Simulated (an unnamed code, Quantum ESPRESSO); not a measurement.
## W (001), bcc: biaxial strain and the free axis

A thin film takes the in-plane lattice of its substrate and is free along the normal. How do the free axis and the stress follow the misfit? The strained cell has c along the film normal; unstrained it is a = 3.1542 Å, b = 3.1542 Å, c = 3.1542 Å, α = 90.00°, β = 90.00°, γ = 90.00°, with 2 atoms.

Calculated with Quantum ESPRESSO 7.5, PBEsol, PseudoDojo 0.4.1 norm-conserving potentials, cutoff 1170 eV, Fermi–Dirac smearing 0.05 eV, k-mesh 14×14×14, no spin polarisation, no spin-orbit coupling.

Relaxed positions at −3 %:

```csv
atom,x,y,z
W,0.0000,0.0000,0.0000
W,0.5000,0.5000,0.5000
```

| ε∥ (%) | a (Å) | c (Å) | ε⊥ (%) | σ (GPa, tension positive) |
| --- | --- | --- | --- | --- |
| −3 | 3.0596 | 3.2394 | 2.700 | −18.83 |
| −2 | 3.0912 | 3.2100 | 1.768 | −12.29 |
| 1 | 3.1858 | 3.1315 | −0.721 | 5.50 |
| 2 | 3.2173 | 3.1096 | −1.415 | 11.07 |
| 3 | 3.2489 | 3.0878 | −2.107 | 16.08 |

**Question.** A film of this kind shows the reflection with d = c/2 at 2θ = 57.897° (Cu Kα1, λ = 1.5406 Å). What are its in-plane strain and stress?

Least squares with y = y0 + y1 ε + y2 ε² (ε in %) gives ε⊥ = 0.063 + (−0.7999) ε + (0.0263) ε² and σ = −0.12 + (5.822) ε + (−0.138) ε² GPa. The linear terms put the ratio of free to applied strain at −0.800 and the biaxial modulus at 582 GPa.

Bragg's law gives c = 2λ/(2 sin θ) = 3.1829 Å, so ε⊥ = 0.909 %. Solving the quadratic for the root near zero gives ε∥ = −1.02 % and σ = −6.21 GPa. The run was made at −1 % and its stress is −5.96 GPa.

For a cubic crystal strained in (001), ε⊥/ε∥ = −R with R = 2C12/C11, the modulus is C11 + C12 − 2C12²/C11 = C11(1 + R/2 − R²/2), so C11 = 539 GPa and C12 = 216 GPa.

The negative ε² term means that the crystal stiffens in compression and softens in tension.

The same fit over all rows at other levels or in other programs gives the strain ratio = −0.802 with PBEsol (Quantum ESPRESSO, GBRV), −0.810 with LDA (Quantum ESPRESSO, GBRV) and −0.802 with PBEsol (unnamed code).

Measured cost of this study's runs, whether or not they are used above (cell relaxation, W), on shared hosts:

| program | level | atoms | k-mesh | cutoff | hardware | runs | wall time |
| --- | --- | --- | --- | --- | --- | --- | --- |
| unnamed code | PBEsol | 1 | 19×19×19 | 600 eV | 4 threads of Arm Neoverse V2 | 1 | 4.5 s |
| unnamed code | PBEsol | 2 | 14×14×14 | 600 eV | 4 threads of Arm Neoverse V2 | 7 | 9.3 to 12 s each |

[Logs are printed without paths, hosts, clocks, repeated set-up lines and the standing remarks that a program may print on its own settings, such as how far it seeks lower states.]
